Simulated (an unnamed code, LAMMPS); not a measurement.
# Gaps and forces of liquid HfO2 at 3173 K (129 atoms) up the ladder of functionals, part 3 of 4

Wanted: a ladder of functionals for liquid HfO2 at 3173 K (129 atoms) at one geometry.

unnamed code; Kohn-Sham DFT, PBE, PAW (set soft_2), plane waves.

The cell: 43 Hf and 86 O. The starting topology of bonds comes from the classical model. Sampling is at Γ alone, for a cell whose shortest periodic width is 12 Å. The levels lack spin–orbit coupling.

So far. Step 5 (Functional r2SCAN (500 eV)): Forces differ from the reference by 116 meV/Å r.m.s., 8.3 % of their size; the pressure by -4.7 GPa and the gap by +0.22 eV. Step 6 (Functional LDA): Forces differ from the reference by 192 meV/Å r.m.s., 14 % of their size; the pressure by -9.7 GPa and the gap by -0.061 eV.

## 7. Functional PBE0

PBE0 mixes in a quarter of exact exchange at all ranges.

This step: Kohn-Sham DFT, PBE0, PAW (set soft_2), plane waves (unnamed code).

Input file input.yaml:

```yaml
crystal:
  lattice:
    - [12.2605, 0.0, 0.0]
    - [0.0, 12.2605, 0.0]
    - [0.0, 0.0, 12.2605]
  atoms:
    [... the 129 atom lines of step 3 ...]
kpoints:
  mp_grid: { grid: [1, 1, 1] }
hamiltonian:
  xc: pbe0
scf:
  occupations: { method: fermi_dirac, width: 0.273 }
output:
  forces: true
  stress: true
  populations: true
  dos:
    method: { smearing: { sigma: 0.08 } }
    de: 0.1
    projected: { site_lists: { Hf: [Hf], O: [O] } }
  eigenvalues: true
```

Launch:

```sh
$ dft run input.yaml --threads 6 --pin off --max-ram 102400MiB --backend cuda --events-out ev --progress --plain --runs-dir out
```

Numbers of over 12 decimals in the logs are rounded to 6 here.

What it wrote:

```text
[...]
GPU FFT provider: cuFFT
GPU libraries: cuBLAS 13.8.2, cuFFT 12.4.0, cuSOLVER 12.3.4
Crystal: 129 atoms, lattice volume = 1842.997 Å³
Basis set: ecut = 420 eV, 36041 PW (Γ), exchange–correlation on 180×180×180 points (8 copies of the dense FFT grid, shifted against one another)
Bands: 1038, of which v1, the nominal top of the filled ones, is band 817 counted from 1 (816 counted from 0)
Symmetry: 1 space group operations
[...]
k-points: 1
[...]
GPU buffer pool allocated for 729000 grid points (all kernels)
[...]
SCF iter   1: F=—  HF=-724980.062083 eV  |F-HF|=—  |Δ(HF+E_count)|=         —  Δρ=5.12e-3  dr2=5.61e-1  ethr=1.77e-3  ⟨swp⟩=7.0  Hψ=4318  notcnv=0
[...]
SCF iter  16: F=—  HF=-724980.005788 eV  |F-HF|=—  |Δ(HF+E_count)|=   2.10e-9  Δρ=2.70e-7  dr2=1.38e-9  ethr=2.19e-11 (applied; sched 1.00e-12)  ⟨swp⟩=2.0  Hψ=1909  notcnv=0
SCF iter  17: F=-724980.005788 eV  HF=-724980.005788 eV  |F-HF|=9.31e-10  |Δ(HF+E_count)|=   1.05e-9  Δρ=1.30e-7  dr2=2.18e-10  ethr=2.19e-11 (applied; sched 1.00e-12)  ⟨swp⟩=2.0  Hψ=1909  notcnv=0
SCF 1 converged in 17 iterations: F = -724980.005788 eV  dr2 = 2.18e-10
[...]
GPU FFT provider: cuFFT
GPU libraries: cuBLAS 13.8.2, cuFFT 12.4.0, cuSOLVER 12.3.4
[...]
GPU buffer pool allocated for 729000 grid points (all kernels)
[...]
Exchange kernel: α = 0.2500, full range, Wigner–Seitz truncation, v(0) = 5151.8029 eV·Å³, q-mesh 1×1×1, nearest image of the exchange supercell L = 12.26 Å, pair-density grid 60×60×60, without the augmentation charges, whose exchange is taken in its separable form (sized by the pseudopotential files, [...]
Frozen-core exchange: fock
[...]
SCF iter   1: F=—  HF=-724887.022575 eV  |F-HF|=—  |Δ(HF+E_count)|=         —  Δρ=1.27e-2  dr2=5.09e0  ethr=2.74e-4  ⟨swp⟩=5.0  Hψ=5013  notcnv=0
[...]
SCF iter   8: F=—  HF=-724884.973077 eV  |F-HF|=—  |Δ(HF+E_count)|=   2.91e-3  Δρ=3.04e-4  dr2=1.79e-3  ethr=4.17e-8  ⟨swp⟩=5.0  Hψ=3510  notcnv=0
SCF iter   9: F=-724884.972586 eV  HF=-724884.972661 eV  |F-HF|=7.54e-5  |Δ(HF+E_count)|=   4.16e-4  Δρ=8.15e-5  dr2=1.53e-4  ethr=4.17e-8  ⟨swp⟩=4.0  Hψ=2118  notcnv=0
SCF 2 stopped early in 9 iterations: F = -724884.972586 eV  dr2 = 1.53e-4
[...]
hybrid outer 1: dexx = +1.154e0 eV, tail = 2.45e-2 eV
GPU FFT provider: cuFFT
GPU libraries: cuBLAS 13.8.2, cuFFT 12.4.0, cuSOLVER 12.3.4
GPU buffer pool allocated for 729000 grid points (all kernels)
[...]
Frozen-core exchange: fock
SCF iter   1: F=—  HF=-724884.927581 eV  |F-HF|=—  |Δ(HF+E_count)|=         —  Δρ=1.83e-4  dr2=5.47e-4  ethr=7.51e-6  ⟨swp⟩=10.0  Hψ=2157  notcnv=0
[...]
SCF iter   6: F=—  HF=-724884.927699 eV  |F-HF|=—  |Δ(HF+E_count)|=   4.92e-7  Δρ=7.38e-6  dr2=1.33e-6  ethr=1.14e-10  ⟨swp⟩=5.0  Hψ=2270  notcnv=0  defer=1
SCF iter   7: F=-724884.927699 eV  HF=-724884.927699 eV  |F-HF|=4.82e-8  |Δ(HF+E_count)|=   2.94e-7  Δρ=1.62e-6  dr2=1.36e-7  ethr=7.57e-11  ⟨swp⟩=4.0  Hψ=1972  notcnv=0
SCF 3 stopped early in 7 iterations: F = -724884.927699 eV  dr2 = 1.36e-7
[...]
GPU FFT provider: cuFFT
GPU libraries: cuBLAS 13.8.2, cuFFT 12.4.0, cuSOLVER 12.3.4
GPU buffer pool allocated for 729000 grid points (all kernels)
[...]
Frozen-core exchange: fock
SCF iter   1: F=—  HF=-724884.927687 eV  |F-HF|=—  |Δ(HF+E_count)|=         —  Δρ=2.79e-6  dr2=1.20e-7  ethr=9.14e-10  ⟨swp⟩=20.0  Hψ=3746  notcnv=5  reapply=1
[...]
SCF iter   5: F=-724884.927687 eV  HF=-724884.927687 eV  |F-HF|=4.66e-10  |Δ(HF+E_count)|=  5.82e-10  Δρ=1.22e-7  dr2=3.81e-10  ethr=2.33e-11 (applied; sched 1.00e-12)  ⟨swp⟩=2.0  Hψ=1871  notcnv=0
SCF 4 converged in 5 iterations: F = -724884.927687 eV  dr2 = 3.81e-10
[...]
Free energy (F): -724884.927687 eV
Frozen-core exchange: fock
[...]
Internal energy: -724884.870670 eV  (E = F + TS)
E sigma→0 (E₀):  -724884.899179 eV
Entropy (-TS):   -0.057016 eV (-0.442 meV/atom)
Fermi energy:    12.091482 eV
[...]
Σ components = -724884.927687   (vs F -724884.927687, Δ=1.16e-10)
--- Forces (eV/Å), atoms counted from 1 ---
  atom   1  Hf    -0.50585646    -2.91923817    -1.93266727
  atom   2  Hf     0.48997154     0.13889334     0.79871006
  atom   3  Hf    -2.37524184     0.57646764     1.84540050
  atom   4  Hf    -0.17904206     4.50357534     0.07237582
[...]
atom 129  O     -0.65598457    -1.26883259     1.22608428
  max |Σ_I F_I| component: 6.94e-5 eV/Å
--- Stress (GPa, compression-positive) ---
      -16.308336      -0.771711      -0.532547
       -0.771711     -12.625083      -0.636649
       -0.532547      -0.636649     -13.223376
  P = ⅓ Tr σ = -14.0523 GPa (-140.523 kbar)
--- Band table (eV) ---
[...]
--- Löwdin populations: 129 sites ---
  site symbol       q [e]
     0     Hf     24.4477
     1     Hf     24.2950
     2     Hf     24.2722
[...]
128      O      6.7155
  spilling = 0.003300 (of n_electrons = 1634.000000)
```

Run time: 2.5 min. Hardware: 1 × NVIDIA H100 80GB HBM3 with 6 threads of AMD EPYC 7R13 (Zen 3), shared host; peak memory 9.3 GiB; 11 min of CPU time.

That memory is the host's; the program planned up to 9.5 GiB on the GPU.

Forces differ from the reference by 205 meV/Å r.m.s., 15 % of their size; the pressure by -4.7 GPa and the gap by +1.7 eV. It took 2.5 min and 38 cycles; the reference's time can't be set against it, since the two runs asked for unlike analyses.

## 8. Functional PBEsol

PBEsol restores the gradient expansion of exchange for slowly varying densities and usually gives shorter bonds in solids than PBE.

This step: Kohn-Sham DFT, PBEsol, PAW (set soft_2), plane waves (unnamed code).

Edit input.yaml of step 7 so:

```diff
@@ -10,3 +10,3 @@
 hamiltonian:
-  xc: pbe0
+  xc: pbesol
 scf:
```

What it wrote:

```text
[...]
GPU FFT provider: cuFFT
GPU libraries: cuBLAS 13.8.2, cuFFT 12.4.0, cuSOLVER 12.3.4
Crystal: 129 atoms, lattice volume = 1842.997 Å³
Basis set: ecut = 420 eV, 36041 PW (Γ), exchange–correlation on 180×180×180 points (8 copies of the dense FFT grid, shifted against one another)
Bands: 1038, of which v1, the nominal top of the filled ones, is band 817 counted from 1 (816 counted from 0)
Symmetry: 1 space group operations
[...]
k-points: 1
[...]
GPU buffer pool allocated for 729000 grid points (all kernels)
[...]
SCF iter   1: F=—  HF=-719107.065293 eV  |F-HF|=—  |Δ(HF+E_count)|=         —  Δρ=1.73e-2  dr2=5.36e0  ethr=1.77e-3  ⟨swp⟩=5.0  Hψ=3196  notcnv=0
[...]
SCF iter  12: F=—  HF=-719106.024694 eV  |F-HF|=—  |Δ(HF+E_count)|=   4.34e-7  Δρ=5.99e-6  dr2=7.08e-7  ethr=5.33e-11  ⟨swp⟩=2.0  Hψ=1890  notcnv=0
SCF iter  13: F=-719106.024694 eV  HF=-719106.024694 eV  |F-HF|=1.37e-8  |Δ(HF+E_count)|=   6.88e-8  Δρ=1.61e-6  dr2=6.76e-8  ethr=6.12e-12  ⟨swp⟩=2.0  Hψ=3479  notcnv=0
SCF 1 converged in 13 iterations: F = -719106.024694 eV  dr2 = 6.76e-8
[...]
SCF converged after 13 iterations
Free energy (F): -719106.024694 eV
[...]
Internal energy: -719104.936294 eV  (E = F + TS)
E sigma→0 (E₀):  -719105.480494 eV
Entropy (-TS):   -1.088400 eV (-8.437 meV/atom)
Fermi energy:    12.152944 eV
[...]
Σ components = -719106.024694   (vs F -719106.024694, Δ=0.00e0)
--- Forces (eV/Å), atoms counted from 1 ---
  atom   1  Hf    -0.52574112    -2.56083502    -1.65750311
  atom   2  Hf     0.48391874     0.14127879     0.62644043
  atom   3  Hf    -2.28804228     0.65893073     1.52727681
  atom   4  Hf    -0.21445537     4.14036590     0.03969428
[...]
atom 129  O     -0.72597608    -1.10622340     1.27217670
  max |Σ_I F_I| component: 5.67e-5 eV/Å
--- Stress (GPa, compression-positive) ---
      -16.661541      -0.751916      -0.490149
       -0.751916     -13.183925      -0.609211
       -0.490149      -0.609211     -13.667614
  P = ⅓ Tr σ = -14.5044 GPa (-145.044 kbar)
--- Band table (eV) ---
[...]
--- Löwdin populations: 129 sites ---
  site symbol       q [e]
     0     Hf     24.6272
     1     Hf     24.4984
     2     Hf     24.4822
[...]
128      O      6.6275
  spilling = 0.003013 (of n_electrons = 1634.000000)
```

Run time: 7 s. Hardware: 1 × NVIDIA H100 80GB HBM3 with 6 threads; peak memory 1.5 GiB.

That memory is the host's; the program planned up to 6.7 GiB on the GPU.

Forces differ from the reference by 98 meV/Å r.m.s., 7.0 % of their size; the pressure by -5.1 GPa and the gap by -0.032 eV.

## 9. Functional B3LYP

B3LYP mixes in a fifth of exact exchange at all ranges, with LYP correlation.

This step: Kohn-Sham DFT, B3LYP, PAW (set soft_2), plane waves (unnamed code).

Edit input.yaml of step 8 so:

```diff
@@ -10,3 +10,3 @@
 hamiltonian:
-  xc: pbesol
+  xc: b3lyp
 scf:
```

What it wrote:

```text
[...]
GPU FFT provider: cuFFT
GPU libraries: cuBLAS 13.8.2, cuFFT 12.4.0, cuSOLVER 12.3.4
Crystal: 129 atoms, lattice volume = 1842.997 Å³
Basis set: ecut = 420 eV, 36041 PW (Γ), exchange–correlation on 180×180×180 points (8 copies of the dense FFT grid, shifted against one another)
Bands: 1038, of which v1, the nominal top of the filled ones, is band 817 counted from 1 (816 counted from 0)
Symmetry: 1 space group operations
[...]
k-points: 1
[...]
GPU buffer pool allocated for 729000 grid points (all kernels)
[...]
SCF iter   1: F=—  HF=-725759.799759 eV  |F-HF|=—  |Δ(HF+E_count)|=         —  Δρ=1.93e-2  dr2=5.47e0  ethr=1.77e-3  ⟨swp⟩=7.0  Hψ=4208  notcnv=0
[...]
SCF iter  17: F=—  HF=-725758.567491 eV  |F-HF|=—  |Δ(HF+E_count)|=   2.56e-9  Δρ=2.49e-7  dr2=1.12e-9  ethr=2.19e-11 (applied; sched 1.00e-12)  ⟨swp⟩=2.0  Hψ=1909  notcnv=0
SCF iter  18: F=-725758.567491 eV  HF=-725758.567491 eV  |F-HF|=4.66e-10  |Δ(HF+E_count)|=   1.86e-9  Δρ=1.07e-7  dr2=1.50e-10  ethr=2.19e-11 (applied; sched 1.00e-12)  ⟨swp⟩=2.0  Hψ=1909  notcnv=0
SCF 1 converged in 18 iterations: F = -725758.567491 eV  dr2 = 1.50e-10
[...]
GPU FFT provider: cuFFT
GPU libraries: cuBLAS 13.8.2, cuFFT 12.4.0, cuSOLVER 12.3.4
[...]
GPU buffer pool allocated for 729000 grid points (all kernels)
[...]
Frozen-core exchange: fock
[...]
SCF iter   1: F=—  HF=-725706.488551 eV  |F-HF|=—  |Δ(HF+E_count)|=         —  Δρ=1.15e-2  dr2=4.26e0  ethr=2.29e-4  ⟨swp⟩=5.0  Hψ=4901  notcnv=0
[...]
SCF iter   8: F=—  HF=-725704.809505 eV  |F-HF|=—  |Δ(HF+E_count)|=   1.14e-3  Δρ=2.21e-4  dr2=9.08e-4  ethr=3.87e-8  ⟨swp⟩=7.0  Hψ=2866  notcnv=0
SCF iter   9: F=-725704.809280 eV  HF=-725704.809313 eV  |F-HF|=3.27e-5  |Δ(HF+E_count)|=   1.92e-4  Δρ=6.65e-5  dr2=9.00e-5  ethr=3.87e-8  ⟨swp⟩=4.0  Hψ=2010  notcnv=0
SCF 2 stopped early in 9 iterations: F = -725704.809280 eV  dr2 = 9.00e-5
[...]
hybrid outer 1: dexx = +6.075e-1 eV, tail = 1.06e-2 eV
GPU FFT provider: cuFFT
GPU libraries: cuBLAS 13.8.2, cuFFT 12.4.0, cuSOLVER 12.3.4
GPU buffer pool allocated for 729000 grid points (all kernels)
[...]
Frozen-core exchange: fock
SCF iter   1: F=—  HF=-725704.785847 eV  |F-HF|=—  |Δ(HF+E_count)|=         —  Δρ=1.21e-4  dr2=2.31e-4  ethr=3.25e-6  ⟨swp⟩=12.0  Hψ=2164  notcnv=0
[...]
SCF iter   9: F=—  HF=-725704.785885 eV  |F-HF|=—  |Δ(HF+E_count)|=   2.44e-9  Δρ=2.94e-7  dr2=1.19e-9  ethr=2.30e-11 (applied; sched 1.00e-12)  ⟨swp⟩=2.0  Hψ=1877  notcnv=0
SCF iter  10: F=-725704.785885 eV  HF=-725704.785885 eV  |F-HF|=1.40e-9  |Δ(HF+E_count)|=   1.86e-9  Δρ=2.95e-7  dr2=1.49e-9  ethr=2.30e-11 (applied; sched 1.00e-12)  ⟨swp⟩=2.0  Hψ=1877  notcnv=0
SCF 3 converged in 10 iterations: F = -725704.785885 eV  dr2 = 1.49e-9
[...]
GPU FFT provider: cuFFT
GPU libraries: cuBLAS 13.8.2, cuFFT 12.4.0, cuSOLVER 12.3.4
GPU buffer pool allocated for 729000 grid points (all kernels)
[...]
Frozen-core exchange: fock
SCF iter   1: F=—  HF=-725704.785881 eV  |F-HF|=—  |Δ(HF+E_count)|=         —  Δρ=1.51e-6  dr2=3.49e-8  ethr=2.36e-10  ⟨swp⟩=20.0  Hψ=3784  notcnv=6  reapply=1
[...]
SCF iter   4: F=-725704.785881 eV  HF=-725704.785881 eV  |F-HF|=5.82e-10  |Δ(HF+E_count)|=   1.25e-8  Δρ=1.94e-7  dr2=6.31e-10  ethr=2.30e-11 (applied; sched 1.00e-12)  ⟨swp⟩=2.0  Hψ=1877  notcnv=0
SCF 4 converged in 4 iterations: F = -725704.785881 eV  dr2 = 6.31e-10
[...]
Free energy (F): -725704.785881 eV
Frozen-core exchange: fock
[...]
Internal energy: -725704.672382 eV  (E = F + TS)
E sigma→0 (E₀):  -725704.729132 eV
Entropy (-TS):   -0.113499 eV (-0.880 meV/atom)
Fermi energy:    12.247353 eV
[...]
Σ components = -725704.785881   (vs F -725704.785881, Δ=-1.16e-10)
--- Forces (eV/Å), atoms counted from 1 ---
  atom   1  Hf    -0.54133403    -2.97733048    -1.97875573
  atom   2  Hf     0.49329884     0.17387946     0.85699575
  atom   3  Hf    -2.39839204     0.64013476     1.94079641
  atom   4  Hf    -0.29542169     4.75504471     0.04612715
[...]
atom 129  O     -0.72661872    -1.26539041     1.35384140
  max |Σ_I F_I| component: 7.45e-5 eV/Å
--- Stress (GPa, compression-positive) ---
      -12.346525      -0.764406      -0.619307
       -0.764406      -8.650715      -0.629833
       -0.619307      -0.629833      -9.287595
  P = ⅓ Tr σ = -10.0949 GPa (-100.949 kbar)
--- Band table (eV) ---
[...]
--- Löwdin populations: 129 sites ---
  site symbol       q [e]
     0     Hf     24.4611
     1     Hf     24.3142
     2     Hf     24.2968
[...]
128      O      6.7147
  spilling = 0.003066 (of n_electrons = 1634.000000)
```

Wall time 2.7 min (1 × NVIDIA H100 80GB HBM3 with 6 threads); peak memory 9.3 GiB.

That memory is the host's; the program planned up to 9.5 GiB on the GPU.

Forces differ from the reference by 178 meV/Å r.m.s., 13 % of their size; the pressure by -0.74 GPa and the gap by +1.3 eV. It took 2.7 min and 41 cycles; the reference's time can't be set against it, since the two runs asked for unlike analyses.

## 10. Other settings

Changed here: crystal.symmetry.detect = false, hamiltonian.pseudopotentials.kind = "nc" and scf.algorithm = "density_mixing".

This step: Kohn-Sham DFT, PBE, norm-conserving pseudopotentials, plane waves (unnamed code).

Input file input.yaml:

```yaml
crystal:
  lattice:
    - [12.2605, 0.0, 0.0]
    - [0.0, 12.2605, 0.0]
    - [0.0, 0.0, 12.2605]
  atoms:
    [... the 129 atom lines of step 3 ...]
  symmetry: { detect: false }
kpoints:
  mp_grid: { grid: [1, 1, 1] }
hamiltonian:
  xc: pbe
  pseudopotentials: { kind: nc }
scf:
  occupations: { method: fermi_dirac, width: 0.273 }
  algorithm: density_mixing
output:
  forces: true
  stress: true
  populations: intrinsic
  dos:
    method: { smearing: { sigma: 0.15 } }
    de: 0.1
    projected: { site_lists: { Hf: [Hf], O: [O] } }
  eigenvalues: true
```

What it wrote:

```text
[...]
GPU FFT provider: cuFFT
GPU libraries: cuBLAS 13.8.2, cuFFT 12.4.0, cuSOLVER 12.3.4
Crystal: 129 atoms, lattice volume = 1842.997 Å³
Basis set: ecut = 1240 eV, 182771 PW (Γ), exchange–correlation on 288×288×288 points (8 copies of the dense FFT grid, shifted against one another)
Bands: 1038, of which v1, the nominal top of the filled ones, is band 817 counted from 1 (816 counted from 0)
Symmetry: 1 space group operations
k-points: 1
[...]
GPU buffer pool allocated for 2985984 grid points (all kernels)
[...]
SCF iter   1: F=—  HF=-351470.801705 eV  |F-HF|=—  |Δ(HF+E_count)|=         —  Δρ=1.23e-1  dr2=2.90e2  ethr=3.10e-3  ⟨swp⟩=6.0  Hψ=4177  notcnv=0
[...]
SCF iter  16: F=—  HF=-351401.177241 eV  |F-HF|=—  |Δ(HF+E_count)|=   2.15e-7  Δρ=3.55e-6  dr2=2.20e-7  ethr=6.12e-12  ⟨swp⟩=12.0  Hψ=4297  notcnv=0
SCF iter  17: F=-351401.177241 eV  HF=-351401.177241 eV  |F-HF|=1.11e-8  |Δ(HF+E_count)|=   1.61e-7  Δρ=1.46e-6  dr2=3.77e-8  ethr=6.12e-12  ⟨swp⟩=3.0  Hψ=4651  notcnv=0
SCF 1 converged in 17 iterations: F = -351401.177241 eV  dr2 = 3.77e-8
SCF converged after 17 iterations
Free energy (F): -351401.177241 eV
[...]
Internal energy: -351400.135132 eV  (E = F + TS)
E sigma→0 (E₀):  -351400.656187 eV
Entropy (-TS):   -1.042109 eV (-8.078 meV/atom)
Fermi energy:    12.832164 eV
[...]
Σ components = -351401.177241   (vs F -351401.177241, Δ=0.00e0)
--- Forces (eV/Å), atoms counted from 1 ---
  atom   1  Hf    -0.57335729    -2.65604944    -1.76263685
  atom   2  Hf     0.51255204     0.18099557     0.64402871
  atom   3  Hf    -2.30648709     0.66980996     1.67837647
  atom   4  Hf    -0.33069344     4.44350609     0.05384210
[...]
atom 129  O     -0.80657426    -1.11111027     1.43369256
  max |Σ_I F_I| component: 5.55e-5 eV/Å
--- Stress (GPa, compression-positive) ---
      -11.467870      -0.735725      -0.595491
       -0.735725      -8.007908      -0.604990
       -0.595491      -0.604990      -8.569436
  P = ⅓ Tr σ = -9.3484 GPa (-93.484 kbar)
--- Band table (eV) ---
[...]
--- intrinsic populations: 129 sites ---
  site symbol       q [e]
     0     Hf     24.6219
     1     Hf     24.4826
     2     Hf     24.4705
[...]
128      O      6.6885
  spilling = 0.000000 (of n_electrons = 1634.000000)
```

It took 15 s on 1 × NVIDIA H100 80GB HBM3 with 6 threads; peak memory 2.7 GiB.

That memory is the host's; the program planned up to 19.2 GiB on the GPU.

Forces differ from the reference by 8.7 meV/Å r.m.s., 0.62 % of their size. It took 15 s and 17 cycles; the reference's time can't be set against it, since the two runs asked for unlike analyses.

## 11. All settings compared

Each row is set against the plane-wave reference (Kohn-Sham DFT, PBE, PAW (set soft_2), plane waves; r.m.s. force component 1.40 eV/Å). Times are for 1 × NVIDIA H100 80GB HBM3 with 6 threads of AMD EPYC 7R13 (Zen 3), shared host. The reference's time includes grids, which some other runs skip.

| run | Δ force, r.m.s. (meV/Å) | share of r.m.s. force (%) | Δ pressure (GPa) | Δ gap (eV) | cycles | time | host memory (GiB) | planned on the GPU (GiB) |
| --- | --- | --- | --- | --- | --- | --- | --- | --- |
| reference | - | - | - | - | 13 | 6.2 s | 1.4 | 6.7 |
| functional HSE06 | 199 | 14.2 | -4.68 | 0.971 | 37 | 2.4 min | 9.3 | 9.5 |
| functional r2SCAN (500 eV) | 116 | 8.29 | -4.69 | 0.222 | 12 | 7.1 s | 1.5 | 7.9 |
| functional LDA | 192 | 13.6 | -9.66 | -0.0608 | 13 | 5.2 s | 1.5 | 6.8 |
| functional PBE0 | 205 | 14.6 | -4.69 | 1.69 | 38 | 2.5 min | 9.3 | 9.5 |
| functional PBEsol | 98.0 | 6.98 | -5.15 | -0.0316 | 13 | 7 s | 1.5 | 6.7 |
| functional B3LYP | 178 | 12.7 | -0.738 | 1.28 | 41 | 2.7 min | 9.3 | 9.5 |
| crystal.symmetry.detect = false, hamiltonian.pseudopotentials.kind = "nc" and scf.algorithm = "density_mixing" | 8.71 | 0.620 | 0.009 | -0.0017 | 17 | 15 s | 2.7 | 19 |

(Continued in part 4 of 4.)

[Logs are printed without paths, hosts, clocks, repeated set-up lines and the standing remarks that a program may print on its own settings, such as how far it seeks lower states.]

[Hosts, paths, dates, database ids (printed as entryN), source tags and the programs' standing remarks are cut or masked in the printed files.]
